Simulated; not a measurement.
## Scatterers in a linear C chain

Wanted: T(E), conductance and thermopower of the chain with each of a few defects.

Program: an electronic-structure code. Level of theory: DFT PBE, plane waves, PAW; relaxation of a chain's period, in the first sound run; inputs show where later runs differ. Results are calculated unless marked as measured.

## 1. The structure

The cell holds 1 atom: 1 C. Cell: a = 7.500 Å, b = 7.500 Å, c = 1.414 Å, α = 90.0°, β = 90.0°, γ = 90.0°. Vacuum lies along a and b. The structure's axis is c.

## 2. Relaxation of atoms and period

Band widths follow the bond lengths, so the chain is relaxed first. The atoms and the third cell vector are free; the box across stays fixed as vacuum. Moments are seeded so that a magnetic state can form if it lies lower. A Fermi-Dirac smearing is set since the result may be a metal. The pressure printed is a third of the stress's trace over the whole box, vacuum included; only the stress along the axis is relaxed.

input.yaml

```yaml
crystal:
  lattice:
    - [7.5, 0.0, 0.0]
    - [0.0, 7.5, 0.0]
    - [0.0, 0.0, 1.4136]
  atoms:
    - { symbol: C, position: [0.5, 0.5, 0.0], spin: 0.3 }
magnetization:
  spin_polarized: true
kpoints:
  mp_grid: { grid: [1, 1, 57] }
scf:
  occupations: { method: fermi_dirac, width: 0.05 }
hamiltonian:
  xc: pbe
relax:
  cell: { fix: [a, b, alpha, beta, gamma] }
  max_steps: 60
```

Command:

```console
> dft run input.yaml --threads 4 --pin off --max-ram 8192MiB --backend cpu --events-out ev --progress --plain --runs-dir out
```

Numbers of over 12 decimals in the logs are rounded to 6 here.

The program printed:

```text
Engine: dft, x86_64-unknown-linux-gnu
Pseudopotentials: kind: paw
Pseudopotential: C, paw, valence charge 4, recommended cutoff 420 eV (normal), C.paw
Functional definition: PBE
  parameter kappa = 0.804
  parameter beta = 0.066725
  exchange = pbe_x(kappa = kappa, mu = beta*pi^2/3)
  correlation = pbe_c(beta = beta)
Crystal: 1 atoms, lattice volume = 79.515 Å³
Basis set: ecut = 420 eV, 1581 PW (Γ), exchange–correlation on 108×108×20 points (8 copies of the dense FFT grid, shifted against one another)
Bands: 7, of which v1, the nominal top of the filled ones, is band 2 counted from 1 (1 counted from 0)
Symmetry: 16 space group operations
Space group: P4/mmm (ITA 123), of the structure as read, at distance tolerance 4.3e-5 Å
Magnetic group: BNS 123.339 (UNI 999), of the structure as read, at distance tolerance 4.3e-5 Å
k-points: 29 of 57
Non-local potential: C, projectors of the file, l = 0: 2, l = 1: 2, l = 2: 1
PAW form: soft (Blöchl's): semilocal exchange-correlation on the pseudo side does not see the compensation charge
PAW one-centre angular grid: C, 110 points (default); XC on 64 Gauss nodes
Initial density: superposition of atomic densities (neutral atoms: chi_scale 0, normalization atom)
Starting moments: Σ|m| = 0.3 μB on 1 of 1 site
Initial wavefunctions: pseudopotential atomic-orbital guess
Functional: x = pbe(κ = 0.804, μ = 0.219515), c = pbe(β = 0.066725)
SCF iter   1: F=—  HF=-249.711465 eV  |F-HF|=—  |Δ(HF+E_count)|=         —  Δρ=2.01e-2 (↑1.34e-2 ↓2.01e-2)  dr2=7.48e-1  dr2_m=2.95e-2  M=0.041 μB ∫|m|=0.043 μB  β_m=0.30  ethr=3.10e-3  ⟨swp⟩=6.2  Hψ=3228  notcnv=0
preconditioner: auto → none  [insulator: Δε(μ)=0.434 eV  Ē_g=16.226 eV  σ=0.050 eV  W_gap=0.55  n_scr=8 (ndim 8)  ℏωp=7.2 eV  f_vac=0.680  D(μ)=0.41/eV (n_scr^D=4)  ε∞_Penn≈1.2]
SCF iter   2: F=—  HF=-249.503551 eV  |F-HF|=—  |Δ(HF+E_count)|=   2.08e-1  Δρ=1.22e-2 (↑8.33e-3 ↓1.22e-2)  dr2=2.18e-1  dr2_m=1.57e-2  M=0.036 μB ∫|m|=0.037 μB  β_m=0.30  ethr=3.10e-3  ⟨swp⟩=2.9  Hψ=1193  notcnv=0  defer=30
SCF iter   3: F=—  HF=-249.434978 eV  |F-HF|=—  |Δ(HF+E_count)|=   6.86e-2  Δρ=4.55e-3 (↑4.55e-3 ↓3.76e-3)  dr2=8.30e-3  dr2_m=7.98e-3  M=0.034 μB ∫|m|=0.035 μB  β_m=0.30  ethr=3.10e-3  ⟨swp⟩=2.1  Hψ=727  notcnv=0  defer=30
SCF iter   4: F=—  HF=-249.438199 eV  |F-HF|=—  |Δ(HF+E_count)|=   3.22e-3  Δρ=2.61e-3 (↑2.15e-3 ↓2.61e-3)  dr2=5.02e-4  dr2_m=4.05e-3  M=0.032 μB ∫|m|=0.033 μB  β_m=0.30  ethr=2.07e-4  ⟨swp⟩=2.7  Hψ=694  notcnv=0  defer=43
SCF iter   5: F=—  HF=-249.439758 eV  |F-HF|=—  |Δ(HF+E_count)|=   1.56e-3  Δρ=1.74e-3 (↑1.74e-3 ↓1.72e-3)  dr2=5.59e-6  dr2_m=2.18e-3  M=0.030 μB ∫|m|=0.030 μB  β_m=0.30  ethr=1.26e-5  ⟨swp⟩=2.6  Hψ=577  notcnv=0  defer=43
SCF iter   6: F=—  HF=-249.440697 eV  |F-HF|=—  |Δ(HF+E_count)|=   9.39e-4  Δρ=1.31e-3 (↑1.29e-3 ↓1.31e-3)  dr2=6.83e-7  dr2_m=1.23e-3  M=0.027 μB ∫|m|=0.027 μB  β_m=0.30  ethr=1.40e-7  ⟨swp⟩=2.2  Hψ=716  notcnv=0  defer=42
SCF iter   7: F=—  HF=-249.441223 eV  |F-HF|=—  |Δ(HF+E_count)|=   5.27e-4  Δρ=9.98e-4 (↑9.98e-4 ↓9.97e-4)  dr2=1.64e-9  dr2_m=7.25e-4  M=0.023 μB ∫|m|=0.023 μB  β_m=0.30  ethr=1.71e-8  ⟨swp⟩=2.2  Hψ=505  notcnv=0  defer=42
Mixer restart at iter 7: flushing history
spin-set hold released at iteration 7 (site moments contracting): the magnetisation degrees of freedom join the quasi-Newton model from the next iteration; the mixer history was flushed
SCF iter   8: F=—  HF=-249.441537 eV  |F-HF|=—  |Δ(HF+E_count)|=   3.14e-4  Δρ=7.80e-4 (↑7.80e-4 ↓7.80e-4)  dr2=9.69e-10  dr2_m=4.44e-4  M=0.020 μB ∫|m|=0.020 μB  β_m=0.60  ethr=4.10e-11  ⟨swp⟩=3.6  Hψ=682  notcnv=0  defer=42
SCF iter   9: F=—  HF=-249.442087 eV  |F-HF|=—  |Δ(HF+E_count)|=   5.49e-4  Δρ=1.73e-4 (↑1.73e-4 ↓1.73e-4)  dr2=1.21e-10  dr2_m=2.18e-5  M=0.006 μB ∫|m|=0.006 μB  β_m=0.82  ethr=2.42e-11  ⟨swp⟩=4.2  Hψ=749  notcnv=0  defer=42
SCF iter  10: F=—  HF=-249.442121 eV  |F-HF|=—  |Δ(HF+E_count)|=   3.42e-5  Δρ=3.46e-5 (↑3.45e-5 ↓3.46e-5)  dr2=1.40e-10  dr2_m=8.69e-7  M=0.001 μB ∫|m|=0.001 μB  β_m=0.91  ethr=3.02e-12  ⟨swp⟩=4.6  Hψ=793  notcnv=0  defer=42
SCF iter  11: F=—  HF=-249.442122 eV  |F-HF|=—  |Δ(HF+E_count)|=   1.48e-6  Δρ=3.11e-6 (↑3.11e-6 ↓2.82e-6)  dr2=1.45e-10  dr2_m=6.40e-9  M=-0.000 μB ∫|m|=0.000 μB  β_m=0.96  ethr=3.02e-12  ⟨swp⟩=4.6  Hψ=972  notcnv=0
SCF iter  12: F=—  HF=-249.442122 eV  |F-HF|=—  |Δ(HF+E_count)|=   8.70e-9  Δρ=4.49e-7 (↑4.49e-7 ↓2.78e-7)  dr2=1.17e-10  dr2_m=8.19e-11  M=0.000 μB ∫|m|=0.000 μB  β_m=0.79  ethr=3.02e-12  ⟨swp⟩=3.0  Hψ=799  notcnv=0
SCF iter  13: F=—  HF=-249.442122 eV  |F-HF|=—  |Δ(HF+E_count)|=  8.37e-11  Δρ=1.60e-7 (↑1.52e-7 ↓1.60e-7)  dr2=1.22e-13  dr2_m=1.78e-11  M=0.000 μB ∫|m|=0.000 μB  β_m=0.80  ethr=2.93e-12  ⟨swp⟩=2.0  Hψ=681  notcnv=0
SCF iter  14: F=-249.442122 eV  HF=-249.442122 eV  |F-HF|=2.84e-13  |Δ(HF+E_count)|=  3.66e-11  Δρ=1.74e-8 (↑1.74e-8 ↓1.70e-8)  dr2=5.29e-15  dr2_m=2.13e-13  M=0.000 μB ∫|m|=0.000 μB  ethr=1.00e-12  ⟨swp⟩=2.0  Hψ=677  notcnv=0
WARN: the starting moments were not kept: the SCF closed with an absolute magnetisation of 6.9e-7 μB, where they sum to 0.3 μB in size (1 site). That is at most 0.1 of that sum. Measured as dr2_m measures the in/out step, that magnetisation stands 2.4e-13 eV from none, at or under the dr2_threshold of 1.0e-7 eV: it is no larger than a step whose dr2_m would equal this threshold. The system may hold no moment; this SC [...]
SCF 1 converged in 14 iterations: F = -249.442122 eV  dr2 = 5.29e-15
  greatest PAW one-centre occupation: 0.628 electrons in one spin orbital (limit 2), on the C atom at site 0 (counted from 0), in its partial waves of l = 0
relax step   1: F+E_penalty+E_count = -249.44212248 eV  Δ(F+E_penalty+E_count) = +0.000e0 eV  max|allowed force component| = 0.000e0 eV/Å  Δτ_max = 0.0000 Å  P = -6.616 GPa  Ω = 79.515 Å³  fix = [a, b, alpha, beta, gamma]  reactions: a +0.018, b +0.018 GPa  (14 SCF iters, dr2 threshold 1.00e-7 eV, accepted)
Crystal: 1 atoms, lattice volume = 75.639 Å³
Basis set: ecut = 420 eV, 1501 PW (Γ), exchange–correlation on 108×108×20 points (8 copies of the dense FFT grid, shifted against one another)
Initial density: handed on by an earlier stage of this run
Starting moments: Σ|m| = 0.3 μB on 1 of 1 site; this step starts from the density that it was given
Initial wavefunctions: those handed on with the density
iter 1 solved again at ethr=1.73e-3 eV; its pass at ethr=3.10e-3 eV (dr2=6.93e-2 eV) is discarded
[...]
SCF iter   6: F=-249.958714 eV  HF=-249.958714 eV  |F-HF|=1.22e-8  |Δ(HF+E_count)|=   4.55e-7  Δρ=4.52e-6 (↑4.47e-6 ↓4.52e-6)  dr2=1.75e-9  dr2_m=1.19e-8  M=0.000 μB ∫|m|=0.000 μB  β_m=0.96  ethr=2.14e-10  ⟨swp⟩=4.2  Hψ=948  notcnv=0
iter 7 did not close the SCF: its close was put off for a magnetic moment that had not settled (scf_convergence_deferred on its scf_iter line)
SCF iter   7: F=-249.958714 eV  HF=-249.958714 eV  |F-HF|=1.90e-11  |Δ(HF+E_count)|=   2.41e-8  Δρ=3.53e-7 (↑3.53e-7 ↓3.04e-7)  dr2=6.96e-11  dr2_m=3.85e-11  M=0.000 μB ∫|m|=0.000 μB  β_m=0.93  ethr=4.38e-11  ⟨swp⟩=1.5  Hψ=1160  notcnv=0
SCF iter   8: F=-249.958714 eV  HF=-249.958714 eV  |F-HF|=5.12e-13  |Δ(HF+E_count)|=  6.07e-11  Δρ=3.50e-8 (↑3.50e-8 ↓2.87e-8)  dr2=3.61e-13  dr2_m=4.92e-13  M=0.000 μB ∫|m|=0.000 μB  ethr=1.74e-12  ⟨swp⟩=1.0  Hψ=1104  notcnv=0
the starting moments were not kept: the SCF closed with an absolute magnetisation of 5.1e-7 μB, where they sum to 0.3 μB in size (1 site). That is at most 0.1 of that sum. Measured as dr2_m measures the in/out step, that magnetisation stands 1.5e-13 eV from none, at or under the dr2_threshold of 1.0e-7 eV: it is no larger than a step whose dr2_m would equal this threshold.
SCF 3 converged in 8 iterations: F = -249.958714 eV  dr2 = 3.61e-13
  greatest PAW one-centre occupation: 0.697 electrons in one spin orbital (limit 2), on the C atom at site 0 (counted from 0), in its partial waves of l = 0
relax step   3: F+E_penalty+E_count = -249.95871386 eV  Δ(F+E_penalty+E_count) = -1.302e-1 eV  max|allowed force component| = 0.000e0 eV/Å  Δτ_max = 0.0000 Å  P = +0.530 GPa  Ω = 71.762 Å³  energy of the carried Pulay correction = +2.330e-3 eV  fix = [a, b, alpha, beta, gamma]  reactions: a +0.033, b +0.033 GPa  (8 SCF iters, dr2 threshold 1.00e-7 eV, accepted)
[...]
relax step   4: F+E_penalty+E_count = -249.96041454 eV  Δ(F+E_penalty+E_count) = -1.701e-3 eV  max|allowed force component| = 0.000e0 eV/Å  Δτ_max = 0.0000 Å  P = +0.009 GPa  Ω = 72.160 Å³  energy of the carried Pulay correction = +2.201e-3 eV  fix = [a, b, alpha, beta, gamma]  reactions: a +0.033, b +0.033 GPa  (7 SCF iters, dr2 threshold 1.00e-7 eV, accepted)
[...]
relax step   5: F+E_penalty+E_count = -249.95914738 eV  Δ(F+E_penalty+E_count) = +1.267e-3 eV  max|allowed force component| = 0.000e0 eV/Å  Δτ_max = 0.0000 Å  P = -0.015 GPa  Ω = 72.160 Å³  fix = [a, b, alpha, beta, gamma]  reactions: a +0.013, b +0.013 GPa  stress off target by 7.21e-2 GPa on what of the cell is left free  SCF on the basis re-selected at this cell (its energy is not comparable with the rows above)  (5 SCF iters)
[...]
relax step   6: F+E_penalty+E_count = -249.95915804 eV  Δ(F+E_penalty+E_count) = -1.065e-5 eV  max|allowed force component| = 0.000e0 eV/Å  Δτ_max = 0.0000 Å  P = +0.008 GPa  Ω = 72.141 Å³  energy of the carried Pulay correction = +6.447e-6 eV  fix = [a, b, alpha, beta, gamma]  reactions: a +0.013, b +0.013 GPa  (6 SCF iters, dr2 threshold 1.30e-8 eV, accepted)
iter 1 solved again at ethr=7.34e-8 eV; its pass at ethr=3.10e-3 eV (dr2=2.94e-6 eV) is discarded
SCF iter   1: F=—  HF=-249.959146 eV  |F-HF|=—  |Δ(HF+E_count)|=         —  Δρ=7.31e-7 (↑7.31e-7 ↓7.30e-7)  dr2=1.34e-10  dr2_m=2.97e-13  M=0.000 μB ∫|m|=0.000 μB  β_m=0.30  ethr=7.34e-8  ⟨swp⟩=3.3  Hψ=4429  notcnv=0
eigensolver tolerance schedule: the retry pair's looser diagonalisation over-reported the residual by 21902.11 of it (diagonalisation noise at 1.08 of the residual, at the tolerance the schedule requests for it); recorded, not acted on — ethr = c·dr2/N_el stays at c = 1.0e-1
preconditioner: auto → none  [insulator: Δε(μ)=0.742 eV  Ē_g=19.161 eV  σ=0.050 eV  W_gap=0.75  n_scr=12 (ndim 8)  ℏωp=8.7 eV  f_vac=0.734  D(μ)=0.53/eV (n_scr^D=4)  ε∞_Penn≈1.2]
SCF iter   2: F=—  HF=-249.959146 eV  |F-HF|=—  |Δ(HF+E_count)|=   4.82e-7  Δρ=4.95e-7 (↑4.95e-7 ↓4.95e-7)  dr2=6.16e-11  dr2_m=9.00e-14  M=0.000 μB ∫|m|=0.000 μB  β_m=0.59  ethr=3.35e-12  ⟨swp⟩=3.1  Hψ=628  notcnv=0
SCF iter   3: F=—  HF=-249.959146 eV  |F-HF|=—  |Δ(HF+E_count)|=  2.40e-10  Δρ=9.02e-8 (↑8.86e-8 ↓9.02e-8)  dr2=1.12e-11  dr2_m=3.52e-14  M=0.000 μB ∫|m|=0.000 μB  β_m=0.49  ethr=1.54e-12  ⟨swp⟩=2.2  Hψ=505  notcnv=0
SCF iter   4: F=-249.959146 eV  HF=-249.959146 eV  |F-HF|=7.39e-13  |Δ(HF+E_count)|=  1.36e-12  Δρ=3.76e-8 (↑3.57e-8 ↓3.76e-8)  dr2=2.54e-12  dr2_m=2.22e-14  M=0.000 μB ∫|m|=0.000 μB  ethr=1.00e-12  ⟨swp⟩=4.8  Hψ=1006  notcnv=0
the starting moments were not kept: the SCF closed with an absolute magnetisation of 2.2e-7 μB, where they sum to 0.3 μB in size (1 site). That is at most 0.1 of that sum. Measured as dr2_m measures the in/out step, that magnetisation stands 2.7e-14 eV from none, at or under the dr2_threshold of 1.0e-11 eV: it is no larger than a step whose dr2_m would equal this threshold.
SCF 7 converged in 4 iterations: F = -249.959146 eV  dr2 = 2.54e-12
relax step   7: F+E_penalty+E_count = -249.95914607 eV  Δ(F+E_penalty+E_count) = +1.196e-5 eV  max|allowed force component| = 0.000e0 eV/Å  Δτ_max = 0.0000 Å  P = +0.008 GPa  Ω = 72.141 Å³  fix = [a, b, alpha, beta, gamma]  reactions: a +0.013, b +0.013 GPa  stress off target by 1.20e-3 GPa on what of the cell is left free  SCF on the basis re-selected at this cell (its energy is not comparable with the rows above)  (4 SCF iters)
basis re-selected at this cell: Δ(F+E_penalty+E_count) = +1.196e-5 eV, ΔP = +0.000 GPa vs the last step (what re-selecting the basis moved, of the pressure what is left beyond the Pulay correction that the steps carried, after the strain that the cell walked since its last selection, with what the two solves' SCF thresholds leave and, on support functions, any second-order correction that the steps lacked; it is no measure of the basis error at this ecutwfc). This SCF's stress stands 1.20e-3 GPa from its target on what of the cell is left free (relax.cell.stress_tol is 5.00e-2 GPa) and its largest allowed force component is 0.00e0 eV/Å (relax.f_tol is 1.00e-2 eV/Å): [rest of the remark cut]
SCF converged after 4 iterations
Magnetization: 0.0000 μB (2.0000 up, 2.0000 down)
Absolute magnetization: 0.0000 μB (∫|ρ↑−ρ↓|, with the PAW one-centre terms)
Spin contamination: 0.0000 ħ² per cell (⟨S²⟩ above its minimum at these occupations)
Per-site moments (μB) at R_I (Å): [(6.36446890673179e-8, 0.529038)]
Free energy (F): -249.959146 eV
Harris-Foulkes:  -249.959146 eV  (|F-HF|=7.39e-13)
Internal energy: -249.955200 eV  (E = F + TS)
E sigma→0 (E₀):  -249.957173 eV
Entropy (-TS):   -0.003946 eV (-3.946 meV/atom)
Fermi energy:    -3.929299 eV
--- Per-component energies (eV) ---
  E_band       = -48.247187
  E_kinetic    = 88.451182
  E_local      = -462.316640  (includes V_loc(G=0)·N_el)
  E_nonlocal   = 27.911890
  E_hartree    = 181.071616
  E_xc         = -46.660843
  E_vxc        = -57.552396  (∫ρ·V_xc dr)
  E_paw        = -99.421736  (= ΣΔE_a)
  E_vpaw       = -6.884434  (= ΣTr[D̂ρ^β])
  E_aug_tail   = 0.000008  (compensation charges beyond the density's cutoff)
  E_ewald      = 61.009323
  E_smearing   = -0.003946  (= −TS)
  E_closure    = -0.000000  (closes the sum)
  Σ components = -249.959146   (vs F -249.959146, Δ=0.00e0)
--- Forces (eV/Å), atoms counted from 1 ---
  atom   1  C     -0.00000000     0.00000000     0.00000000
  max |Σ_I F_I| component: 1.01e-28 eV/Å
--- Stress (GPa, compression-positive) ---
        0.013066       0.000000       0.000000
        0.000000       0.013066       0.000000
        0.000000       0.000000      -0.001202
  P = ⅓ Tr σ = 0.0083 GPa (0.083 kbar)
--- Relaxed structure (5 steps of the walk, 5 accepted, 2 SCFs on fresh bases) ---
  F+E_penalty+E_count = -249.95914607 eV   max|allowed force component| = 0.000e0 eV/Å   (the final SCF, on the basis selected at the relaxed cell)
  cell:  # Å, volume = 72.1415 Å³
    - [7.5, 0.0, 0.0]
    - [0.0, 7.5, 0.0]
    - [0.0, 0.0, 1.282516]
  atoms:
    - { symbol: C, position: [0.500000, 0.500000, 0.0] }
```

Wall time 4.7 s (4 threads of Intel Xeon Platinum 8375C at 2.90GHz (Ice Lake), shared host); peak memory 0.37 GiB.

Step by step:

```tsv
step	energy less that of the first step (eV)	largest force component (eV/Å)	pressure (GPa)	volume (Å³)
1	0.0000	0.0000	-6.62	79.52
2	-0.3864	0.0000	-3.76	75.64
3	-0.5166	0.0000	0.53	71.76
4	-0.5183	0.0000	0.01	72.16
5*	-0.5170	0.0000	-0.02	72.16
6	-0.5170	0.0000	0.01	72.14
7*	-0.5170	0.0000	0.01	72.14
```

Relaxation steps marked * repeat the geometry before them on a plane-wave basis chosen anew for their cell, so energy and pressure can jump there.

```tsv
cell as run	before	after	change
c (Å)	1.414	1.283	-9.3 %
```

The relaxed structure:

```
C
1.0
     7.50000    0.00000    0.00000
     0.00000    7.50000    0.00000
     0.00000    0.00000    1.28252
C
1
Cartesian
  3.7500 3.7500 0.0000
```

This step gave:

```yaml
energy_at_zero_smearing: -249.9572 eV
cell_length_along_the_wire: 1.283 Å
```

The cell's length comes to 1.283 Å with no moment.

## 3. Bands of the perfect wire

This step: DFT PBE, plane waves, PAW; channels and complex bands of a perfect chain.

At the relaxed period the Bloch states of the perfect chain are found at each energy: those that move forward count the open channels, and those that decay describe how a disturbance dies away inside the wire itself. An energy step of 0.035 eV is under the 0.039 eV that the program asks for its thermal average at 300 K.

input.yaml

```yaml
crystal:
  lattice:
    - [7.5, 0.0, 0.0]
    - [0.0, 7.5, 0.0]
    - [0.0, 0.0, 1.2825155506]
  atoms:
    - { symbol: C, position: [0.5, 0.5, 0.0] }
kpoints:
  mp_grid: { grid: [1, 1, 63] }
scf:
  occupations: { method: fermi_dirac, width: 0.05 }
hamiltonian:
  xc: pbe
output:
  transmission:
    e_range: [-2, 2]
    de: 0.035
    kmesh: [1, 1]
    reduced_basis: true
    leads: [[0, 0]]
```

The program printed:

```text
[...]
Crystal: 1 atoms, lattice volume = 72.141 Å³
Basis set: ecut = 420 eV, 1405 PW (Γ)
Bands: 6, of which v1, the nominal top of the filled ones, is band 2 counted from 1 (1 counted from 0)
Symmetry: 16 space group operations
[...]
k-points: 32 of 63
[...]
SCF iter   1: F=—  HF=-249.958402 eV  |F-HF|=—  |Δ(HF+E_count)|=         —  Δρ=3.15e-3  dr2=2.75e-3  ethr=1.77e-3  ⟨swp⟩=5.6  Hψ=1640  notcnv=0
[...]
SCF iter   6: F=-249.959571 eV  HF=-249.959571 eV  |F-HF|=8.21e-12  |Δ(HF+E_count)|=   2.74e-9  Δρ=1.73e-7  dr2=2.27e-11  ethr=7.99e-12  ⟨swp⟩=2.9  Hψ=794  notcnv=0
SCF 1 converged in 6 iterations: F = -249.959571 eV  dr2 = 2.27e-11
[...]
transmission: 2 of 12 steps passed
transmission: 4 of 12 steps passed
[...]
transmission: 12 of 12 steps passed
SCF converged after 6 iterations
Free energy (F): -249.959571 eV
[...]
Internal energy: -249.956000 eV  (E = F + TS)
E sigma→0 (E₀):  -249.957786 eV
Entropy (-TS):   -0.003571 eV (-3.571 meV/atom)
Fermi energy:    -3.691265 eV
[...]
--- Band table (eV; the first three rows and the last of 32) ---
[...]
--- Transmission ---
  basis      : 497 plane waves across, 2 finite elements along
  points     : 1, standing for a mesh of 1 x 1
  filling    : by the input's occupations and mesh, since the crystals that have channels conduct as metals do. If one of these is a semiconductor, that mesh has misplaced its level
  energies   : 115 from -2.000000 to 1.990000 eV about the Fermi level, 0.035000 eV apart; the leads are filled to 0.000000 eV, and channels, transmission and decay are at -0.005000 eV
  crystal 0  : C1, at the sites [0, 0], period 1.2825 Å: whole cells are its period
    offset         : up to 0.0000 Å between an atom of the period and one for which it stands
    filled         : 112.3 meV over the level at which it is neutral
    channels       : 2.000000e0 a spin
    conductance    : 2.7549e14 S/m² at 300 K; may be off by some 0.0 % by where its bands' edges are placed, 0.0 % from the distance to neutral
```

The job ended after 2.8 s (4 threads; peak memory 0.4 GiB; 8.5 s of CPU time).

This step gave:

- energy at zero smearing: -249.9578 eV
- channels at the energy nearest the Fermi level, one spin: 2
- conductance of the lead as this run defines it: 2.000 G₀
- band gap: 0 eV

The open channels of the lead, one spin stays at 2 for energy from -2 to 1.99 eV.

The slowest values at each energy, most degenerate partners merged, listed up to 1.5 1/Å. Im kz of the slowest decaying states against energy, zero at the Fermi level:

```tsv
energy (eV)	decay 1 (Å⁻¹)	decay 2 (Å⁻¹)	decay 3 (Å⁻¹)	decay 4 (Å⁻¹)
-2.0000	0.866	1.27	1.47	-
-1.7550	0.868	1.24	1.44	1.49
-1.5100	0.869	1.22	1.42	1.47
-1.2650	0.870	1.19	1.40	1.45
-0.9850	0.870	1.16	1.37	1.42
-0.7400	0.869	1.13	1.35	1.40
-0.4950	0.867	1.10	1.32	1.38
-0.2500	0.865	1.07	1.30	1.35
-0.0050	0.863	1.04	1.27	1.33
0.2400	0.860	1.00	1.25	1.30
0.4850	0.856	0.970	1.22	1.28
0.7650	0.851	0.930	1.19	1.25
1.0100	0.846	0.894	1.17	1.22
1.2550	0.840	0.856	1.14	1.20
1.5000	0.817	0.833	1.11	1.17
1.7450	0.775	0.826	1.08	1.14
```

By hand: the program gives 2.7549 × 10^14 S/m² over the cell's cross-section of 56.25 Å² = 5.625 × 10^-19 m², so one cell conducts 1.550 × 10^-4 S. Divided by G0 = 2e²/h = 7.748 × 10^-5 S this is 2.00 G0, a resistance of 6.45 kΩ.

At the computed energy nearest the Fermi level there are 2 channels a spin, and the thermal average gives 2.00 G₀.

(Continued in part 2 of 4.)

[Logs are printed without paths, hosts, clocks, repeated set-up lines and the standing remarks that a program may print on its own settings, such as how far it seeks lower states.]

[Hosts, paths, dates, database ids (printed as entryN), source tags and the programs' standing remarks are cut or masked in the printed files.]
